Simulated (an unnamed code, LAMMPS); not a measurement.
# How settings change the result for free surface of ionic liquid MMIM+ acetate at 300 K (92 atoms), part 2 of 2

Aim: see how far forces, energy and gap of free surface of ionic liquid MMIM+ acetate at 300 K (92 atoms) move when the settings change, and what each change costs. A setting counts as converged where the r.m.s. difference of forces stays under 1 % of the r.m.s. force.

unnamed code; Kohn-Sham DFT, PBE+D3(BJ), PAW (set soft_2), plane waves.

The cell: 28 C, 8 N, 48 H and 8 O. The network of contacts between molecules at the start is that of the classical potential that made the cell. Beside vacuum, support functions can miss their usual error bounds without a warning. The Brillouin zone is sampled at Γ only, in a cell whose shortest periodic width is 9 Å.

So far. Step 9 (Isolated slab (cell lengthened by the program)): Forces differ from the reference by 7.3 meV/Å r.m.s., 0.86 % of their size; the energy by +0.21 meV/atom and the gap by -0.21 eV. It took 67 s and 10 cycles; the reference's time can't be set against it, since the two runs asked for unlike analyses. Step 10 (Support functions medium): Forces differ from the reference by 5.4 meV/Å r.m.s., 0.64 % of their size, within a tolerance of 1 %; the energy by -3.9 meV/atom.

## (11) A run with a doubtful setting

The input is spoilt on purpose; the run shows how that looks.

This step: Kohn-Sham DFT, PBE+D3(BJ), PAW (set soft_2), localised support functions (low) (unnamed code).

The input, input.yaml:

```yaml
crystal:
  lattice:
    - [8.89919, 0.0, 0.0]
    - [0.0, 8.89919, 0.0]
    - [0.0, 0.0, 23.65416]
  atoms:
    [... the 92 atom lines of step 3 ...]
kpoints:
  mp_grid: { grid: [1, 1, 1] }
hamiltonian:
  xc: pbe
  dispersion: d3bj
scf:
  occupations: { method: tetrahedron }
  eigensolver: { kind: { support_functions: { accuracy: low } } }
  mixing: { beta: 0.2 }
  max_iter: 60
output:
  forces: true
```

Launch:

```console
$ dft run input.yaml --threads 4 --pin off --max-ram 8192MiB --backend cpu --events-out ev --progress --plain --runs-dir out
```

It took 0.04 s on 4 threads of Arm Neoverse N1, shared host; peak memory 0.033 GiB.

The run ended with an error.

The program's message: “Error: scf.eigensolver.kind.support_functions with scf.occupations.method: tetrahedron|tetrahedron_uncorrected — tetrahedra are not implemented on support functions; set another scf.occupations.method …”

The fault in the input: tetrahedra on support functions (support_functions.accuracy = "low", scf.mixing.beta = 0.2, scf.occupations.method = "tetrahedron" and scf.occupations.width removed). The fix is to go back to the occupations of the reference.

## (12) Other settings

Changed here: scf.eigensolver.kind = "davidson" and scf.initial_density.chi_scale = 0.0.

This step: Kohn-Sham DFT, PBE+D3(BJ), PAW (set soft_2), plane waves (unnamed code).

input.yaml, the sections that differ from step 11:

```yaml
scf:
  occupations: { method: gaussian, width: 0.025 }
  eigensolver: { kind: davidson }
  initial_density: { chi_scale: 0.0 }
output:
  forces: true
  populations: true
  dos:
    method: { smearing: { sigma: 0.08 } }
    de: 0.1
    projected: { site_lists: { C: [C], H: [H], "N": ["N"], O: [O] } }
  eigenvalues: true
# crystal, kpoints, hamiltonian: as in step 11
```

Run time: 42 s. Hardware: 4 threads; peak memory 1.6 GiB.

Forces differ from the reference by 0.016 meV/Å r.m.s., 0.0018 % of their size, well within a tolerance of 1 %. It took 42 s and 12 cycles; the reference's time can't be set against it, since the two runs asked for unlike analyses.

Runs without a result: support functions high (refused); support functions high (refused).

## (13) All settings compared

Each row is set against the plane-wave reference (Kohn-Sham DFT, PBE+D3(BJ), PAW (set soft_2), plane waves; r.m.s. force component 0.840 eV/Å). Energies are set beside the reference only for runs with its functional, potentials and electron count. Times are for 4 threads of Arm Neoverse N1, shared host. The reference's time includes ELF and grids, which some other runs skip.

| run | Δ force, r.m.s. (meV/Å) | share of r.m.s. force (%) | Δ energy (meV/atom) | Δ gap (eV) | cycles | time | host memory (GiB) |
| --- | --- | --- | --- | --- | --- | --- | --- |
| reference | - | - | - | - | 10 | 27 s | 1.6 |
| own harder PAW set (930 eV) | 8.73 | 1.04 | - | -2.0e-4 | 12 | 1.8 min | 5.4 |
| accuracy high | 0.001 | 1.0e-4 | 0 | 0 | 10 | 26 s | 1.8 |
| functional LDA (no dispersion) | 297 | 35.3 | - | 0.0837 | 10 | 24 s | 1.4 |
| isolated slab (cell lengthened by the program) | 7.26 | 0.864 | 0.211 | -0.207 | 10 | 67 s | 3.3 |
| support functions medium | 5.37 | 0.639 | -3.93 | -4.0e-4 | 17 | 4.1 min | 4.5 |
| scf.eigensolver.kind = "davidson" and scf.initial_density.chi_scale = 0.0 | 0.016 | 0.0018 | 0 | 1.0e-4 | 12 | 42 s | 1.6 |

## (14) What the reference run shows

The comparisons rest on this run, so its electronic structure is set out here.

Length of the force by element:

| element | coordination | atoms | mean length of the force (eV/Å) | spread | least | most |
| --- | --- | --- | --- | --- | --- | --- |
| C | all | 28 | 1.65 | 0.759 | 0.409 | 2.99 |
| H | all | 48 | 1.08 | 0.622 | 0.314 | 2.79 |
| N | all | 8 | 1.50 | 0.704 | 0.447 | 2.63 |
| O | all | 8 | 0.845 | 0.366 | 0.261 | 1.29 |

Löwdin charges by element (they lack the spilled electrons, 0.041 e an atom on average):

| element | coordination | atoms | mean charge (e) | spread | least | most |
| --- | --- | --- | --- | --- | --- | --- |
| C | all | 28 | -0.102 | 0.332 | -0.562 | 0.569 |
| H | all | 48 | 0.226 | 0.0263 | 0.164 | 0.270 |
| N | all | 8 | 0.0627 | 0.009 | 0.0506 | 0.0795 |
| O | all | 8 | -0.583 | 0.0095 | -0.596 | -0.565 |

States in the cell by windows of 1 eV, zero at the Fermi level; the larger projections on atomic orbitals stand beside the total:

| from (eV) | to (eV) | total | C p | H s | O p | N p | C s |
| --- | --- | --- | --- | --- | --- | --- | --- |
| -14 | -13 | 11.3 | 2.9 | 2.0 | 0.0 | 2.7 | 3.0 |
| -13 | -12 | 8.4 | 3.3 | 1.6 | 0.0 | 0.9 | 1.9 |
| -12 | -11 | 4.2 | 1.8 | 1.1 | 0.0 | 0.5 | 0.6 |
| -11 | -10 | 7.5 | 3.3 | 1.3 | 0.0 | 1.9 | 0.6 |
| -10 | -9 | 14.5 | 6.9 | 2.4 | 0.1 | 4.3 | 0.5 |
| -9 | -8 | 35.5 | 17.0 | 7.4 | 1.9 | 5.6 | 1.8 |
| -8 | -7 | 16.8 | 9.7 | 4.5 | 0.8 | 1.0 | 0.2 |
| -7 | -6 | 33.7 | 17.0 | 7.1 | 6.3 | 1.0 | 0.1 |
| -6 | -5 | 10.1 | 3.0 | 1.6 | 4.7 | 0.1 | 0.0 |
| -5 | -4 | 14.8 | 5.3 | 2.3 | 2.6 | 4.4 | 0.0 |
| -4 | -3 | 7.2 | 6.5 | 0.1 | 0.2 | 0.4 | 0.0 |
| -3 | -2 | 8.2 | 0.3 | 0.0 | 7.7 | 0.0 | 0.0 |
| -2 | -1 | 15.8 | 1.3 | 0.2 | 13.7 | 0.0 | 0.2 |
| -1 | 1 | 0.0 | 0.0 | 0.0 | 0.0 | 0.0 | 0.0 |
| 1 | 2 | 14.1 | 7.3 | 1.6 | 0.1 | 3.0 | 0.4 |
| 2 | 3 | 12.1 | 3.4 | 2.5 | 0.1 | 0.6 | 0.8 |
| 3 | 4 | 28.7 | 5.0 | 5.7 | 1.5 | 0.4 | 1.7 |
| 4 | 5 | 32.1 | 5.5 | 6.0 | 1.2 | 0.5 | 1.6 |

The curve was stored every 0.100 eV, coarse against its broadening of 0.08 eV, so these counts are rough.

Between -25 and -14 eV lie 60 more states.

The levels nearest the highest filled one (over half full), pooled over k-points and spins:

| level less the highest filled one (eV) | occupation |
| --- | --- |
| -0.380 | 2 |
| -0.354 | 2 |
| -0.159 | 2 |
| -0.0811 | 2 |
| -0.0344 | 2 |
| 0 | 2 |
| 2.30 | 0 |
| 2.37 | 0 |
| 2.46 | 0 |
| 2.51 | 0 |
| 2.84 | 0 |
| 2.99 | 0 |

Planar average of the electrostatic potential energy along the normal, with the Fermi level as zero, after a running mean with a triangular window 4 Å wide at its base:

| height (Å) | potential energy (eV) |
| --- | --- |
| 0.0 | 3.11 |
| 0.7 | 3.08 |
| 1.3 | 3.05 |
| 2.1 | 2.99 |
| 2.7 | 2.87 |
| 3.4 | 2.34 |
| 4.0 | 1.51 |
| 4.7 | 0.16 |
| 5.3 | -0.74 |
| 6.1 | -0.99 |
| 6.7 | -0.54 |
| 7.4 | 0.28 |
| 8.1 | 0.21 |
| 8.7 | -0.54 |
| 9.5 | -1.42 |
| 10.1 | -1.31 |
| 10.8 | -0.27 |
| 11.4 | 0.40 |
| 12.1 | 0.29 |
| 12.7 | -0.50 |
| 13.5 | -1.55 |
| 14.0 | -1.93 |
| 14.8 | -1.88 |
| 15.4 | -1.66 |
| 16.1 | -1.40 |
| 16.9 | -0.79 |
| 17.4 | 0.08 |
| 18.2 | 1.30 |
| 18.8 | 2.05 |
| 19.5 | 2.68 |
| 20.1 | 2.96 |
| 20.8 | 3.16 |
| 21.4 | 3.19 |
| 22.2 | 3.17 |
| 22.8 | 3.14 |
| 23.5 | 3.11 |

ELF in the cb plane at fractional x = 0.589, with atoms of C and H and N and O within 0.2 Å of it. It is the smooth field of the valence electrons, not physical close to the nuclei.

Ten even steps from '0' (0.00 × 1e-1) to '9' (9.98 × 1e-1), each cell a mean:
```
00003677655886200000000000001100477652000000
00013664125887300001221000000000477675100000
00135653235566400136897300000000256786300000
00245666668666400269999610000001123454200000
00234578537754300169999610000024421111100000
00112246546421000037998400000048862000000000
00000014787300000001232000000058972000000001
00000124565420000000000000000037851001221004
00003788524652000245531000000001100035663016
00048999756752002589986200000000000367885116
00169999756641003799997300000000002687787203
00048998533310003689996200001332002787476201
00003665211000001357764100014787301588676200
00000000000000000012221000026999820267664100
00000000000000000000000000016999940013321000
00133210000000000000000000003899940000000000
01589983000000000000000011000267620000245310
01699995001200000000000167410001100025899951
01599995015851001333310389843210000357999972
01489982039993004676520399867873002676689862
22357630159995005787740179769997102675157641
43322222358985004788761035469997001466356531
44211466653674102567751001248994011234555321
21002678851465100133320000026740145321222100
```
Columns run along c (16.0 Å, from fractional 0.13 to 0.80 of the cell), rows up along b (8.9 Å). Atoms in or near the plane, at fractional coordinates: C at (0.71, 0.13), H at (0.73, 0.23), H at (0.43, 0.55), H at (0.44, 0.83), H at (0.60, 0.38), H at (0.58, 0.10), C at (0.28, 0.02), N at (0.26, 0.78), O at (0.71, 0.51).

Electrostatic potential energy in the cb plane at fractional x = 0.589, with atoms of C and H and N and O within 0.2 Å of it. With pseudopotentials it is smooth inside the atoms' cores, unlike the true potential.

Ten even steps from '0' (-33 eV) to '9' (4 eV), each cell a mean:
```
99999999999988634311589999999999999999999830
99999999999988766642378999999999999999998710
99999999999988666630058999987789999999998731
99999999999987652111268999982169999999998876
99999999999988750003688999883279999999998888
99999999999998860005889999988789999999988889
99999999999999873126889999988899999999988899
99999999999999874004889999988999999999998999
99999999999998872002789999888899999999999999
99999999999998533004899998854789999999999999
99999999999998657557899998720689999999999999
99999999999999888888999999854799999999999999
99999999999999999999999999888899999999889999
99999999999999999999999999999999999998658999
99999999999999999999999999999999999998206899
99999999999999999999999999999999999988537999
99999999999988899999999999999999999988888999
99999999999876789999999999999999989888889999
99999999999851589988999999999999878888899999
99999999999864688887899999999999757777889999
99999999999887888874689999989999877763389998
99999999999888887643689999978999988761178998
99999999999888755200389999999999999886689988
99999999999988523100289999999999999998899876
```
Columns run along c (16.0 Å, from fractional 0.00 to 0.68 of the cell; values clipped at the 3rd and 97th percentile), rows up along b (8.9 Å). Atoms in or near the plane, at fractional coordinates: H at (0.43, 0.55), H at (0.44, 0.83), H at (0.60, 0.38), H at (0.58, 0.10), C at (0.28, 0.02), N at (0.26, 0.78).

Mean Löwdin charges: C -0.10, H +0.23, N +0.06, O -0.58 e (they miss 1.5 % of the electrons, so they add up to more than the cell's charge). The largest share in the top eV of filled states is O p (90 % of the projected weight), and in the lowest eV of empty states C p (60 % of the projected weight).

## (15) Distances and neighbours

These statistics describe the geometry on which the runs were made.

Normalised to the volume that the atoms fill. Pair distribution functions g(r), in bins of 0.2 Å:

| r (Å) | total | H-H | H-C | H-N | H-O | C-C | C-N |
| --- | --- | --- | --- | --- | --- | --- | --- |
| 1.00 | 3.42 | 0.00 | 10.75 | 0.00 | 0.00 | 0.00 | 0.00 |
| 1.20 | 2.48 | 0.00 | 5.80 | 0.00 | 0.00 | 0.00 | 0.00 |
| 1.40 | 1.98 | 0.00 | 0.00 | 0.00 | 0.00 | 3.67 | 30.90 |
| 1.60 | 0.26 | 0.34 | 0.00 | 0.00 | 0.00 | 1.77 | 0.00 |
| 1.80 | 1.34 | 4.81 | 0.00 | 0.41 | 0.00 | 0.00 | 0.00 |
| 2.00 | 0.78 | 0.26 | 0.29 | 6.87 | 0.00 | 0.00 | 0.00 |
| 2.20 | 1.63 | 0.09 | 1.34 | 5.93 | 0.00 | 2.31 | 4.08 |
| 2.40 | 0.82 | 0.74 | 0.15 | 0.00 | 1.46 | 2.80 | 0.00 |
| 2.60 | 1.04 | 0.99 | 1.02 | 0.22 | 3.85 | 0.86 | 0.00 |
| 2.80 | 1.00 | 0.78 | 1.56 | 0.17 | 2.91 | 0.00 | 0.00 |
| 3.00 | 0.73 | 0.75 | 0.91 | 0.17 | 1.29 | 0.00 | 0.00 |
| 3.20 | 1.16 | 0.88 | 1.70 | 1.09 | 1.96 | 0.00 | 0.00 |
| 3.40 | 0.83 | 0.82 | 0.82 | 1.02 | 1.01 | 0.38 | 0.21 |
| 3.60 | 0.98 | 1.11 | 0.79 | 0.66 | 0.34 | 1.96 | 1.92 |
| 3.80 | 0.99 | 0.90 | 0.99 | 0.97 | 0.60 | 1.25 | 1.33 |
| 4.00 | 1.00 | 0.92 | 1.00 | 1.25 | 0.89 | 1.23 | 1.24 |
| 4.20 | 0.97 | 1.00 | 0.81 | 1.15 | 1.13 | 0.95 | 0.96 |
| 4.40 | 0.98 | 0.91 | 0.94 | 1.12 | 0.82 | 1.16 | 0.76 |
| 4.60 | 0.88 | 0.90 | 1.03 | 0.61 | 0.81 | 0.72 | 0.59 |
| 4.80 | 0.97 | 1.10 | 0.98 | 0.43 | 0.87 | 1.21 | 0.73 |
| 5.00 | 0.95 | 1.20 | 0.77 | 0.92 | 0.97 | 0.90 | 0.78 |
| 5.20 | 1.17 | 1.10 | 1.19 | 1.21 | 1.11 | 0.99 | 1.46 |
| 5.40 | 0.99 | 1.20 | 0.91 | 0.74 | 1.19 | 0.82 | 1.11 |
| 5.60 | 0.88 | 0.69 | 1.01 | 1.23 | 1.01 | 0.53 | 1.09 |
| 5.80 | 0.97 | 0.99 | 0.96 | 1.15 | 0.98 | 0.84 | 1.02 |
| 6.00 | 0.87 | 0.94 | 0.90 | 0.87 | 0.60 | 1.01 | 0.82 |
| 6.20 | 0.97 | 0.84 | 1.14 | 1.15 | 0.78 | 1.10 | 0.65 |
| 6.40 | 0.95 | 0.85 | 0.97 | 0.88 | 1.16 | 1.30 | 0.66 |

The surroundings of C80, picked at random, nearest first, numbered as they follow in the input and with coordinates relative to it.

| atom | x | y | z | distance (Å) | Löwdin charge (e) | Fx | Fy | Fz (eV/Å) |
| --- | --- | --- | --- | --- | --- | --- | --- | --- |
| C80 | 0.00 | 0.00 | 0.00 | 0.00 | 0.57 | 0.52 | -0.04 | -0.85 |
| O82 | -0.48 | 0.88 | -0.75 | 1.25 | -0.58 | -0.01 | 0.86 | -0.61 |
| O81 | 1.04 | -0.68 | -0.19 | 1.26 | -0.59 | 1.23 | -0.32 | -0.21 |
| C79 | -0.82 | -0.41 | 1.15 | 1.47 | -0.53 | -1.27 | 1.80 | 1.85 |
| H84 | -1.58 | -1.01 | 0.73 | 2.02 | 0.21 | -0.86 | -1.32 | -0.20 |
| H83 | -1.42 | 0.47 | 1.52 | 2.14 | 0.16 | 0.52 | -0.42 | -0.08 |
| H85 | -0.30 | -0.84 | 2.00 | 2.19 | 0.18 | 0.13 | -0.48 | 0.09 |
| H45 | 2.19 | -0.03 | 1.99 | 2.96 | 0.24 | -0.64 | 0.05 | -1.18 |
| H59 | 1.39 | -0.41 | -3.03 | 3.36 | 0.26 | -0.39 | 0.70 | 0.68 |
| H24 | -3.00 | 1.25 | -1.10 | 3.43 | 0.23 | 0.48 | 0.34 | -0.16 |
| H31 | 1.78 | -3.14 | 0.41 | 3.63 | 0.23 | 0.99 | 0.01 | -0.59 |
| H26 | -2.06 | 2.80 | -1.08 | 3.64 | 0.24 | 0.21 | -0.16 | 0.29 |
| H28 | 1.66 | 3.32 | 0.05 | 3.71 | 0.25 | -0.41 | -0.62 | 0.41 |
| H27 | 3.51 | 1.17 | -0.36 | 3.72 | 0.23 | 0.03 | 1.64 | -0.58 |
| H60 | 0.60 | -3.06 | -2.16 | 3.79 | 0.24 | 0.77 | 0.56 | -0.48 |

## (16) What came out

| Property | Result |
| --- | --- |
| free energy per atom | -167.4132 eV/atom |
| r.m.s. force component | 0.8403 eV/Å |
| gap (highest filled to lowest empty level) | 2.296 eV |
| wall time of the 7 DFT runs | 9 min |

What this shows: Tightening the reference moves its forces by 0.86 % with cutting off the images along the normal and 1.0e-4 % with the preset high at the same cutoff, within the tolerance. No finished run tests a higher cutoff or a denser k-mesh on its own, so convergence there is open. Of the other numerical variants, scf.eigensolver.kind = "davidson" and scf.initial_density.chi_scale = 0.0 (0.0018 %) and support functions medium (0.64 %) stay within 1 % of the reference. Accuracy high had no effect here: forces stay within 0.002 meV/Å and the energy within 0.002 meV/atom. Among the changes of functional, dispersion, potentials or spin set against this reference, functional LDA (no dispersion) moves the forces most, by 297 meV/Å r.m.s. (35 %). At 92 atoms the run with support functions medium takes roughly 9.1 times the time of plane waves (whose run also made extra analyses, so the like-for-like ratio is larger), in 17 SCF cycles against 10. In energy the support functions at preset levels lie below plane waves at 420 eV. Their grid holds more waves than that cutoff, so part of the difference is likely the reference's own basis error.

In the run with isolated slab (cell lengthened by the program): the potential stands 4.53 eV above the highest filled level over the upper face and 3.85 eV under the lower one, a reading of the ionisation potential at this level; the difference is the slab's dipole. In the reference run: the highest filled and lowest empty levels differ by 2.30 eV (at Γ alone); a semilocal functional tends to put such gaps too low.

What to keep in mind: The force components of 0.84 eV/Å r.m.s. reflect the temperature of the frame as well as the gap between the generating potential and DFT, above all in bond lengths inside molecules.

[Logs are printed without paths, hosts, clocks, repeated set-up lines and the standing remarks that a program may print on its own settings, such as how far it seeks lower states.]

[Hosts, paths, dates, database ids (printed as entryN), source tags and the programs' standing remarks are cut or masked in the printed files.]
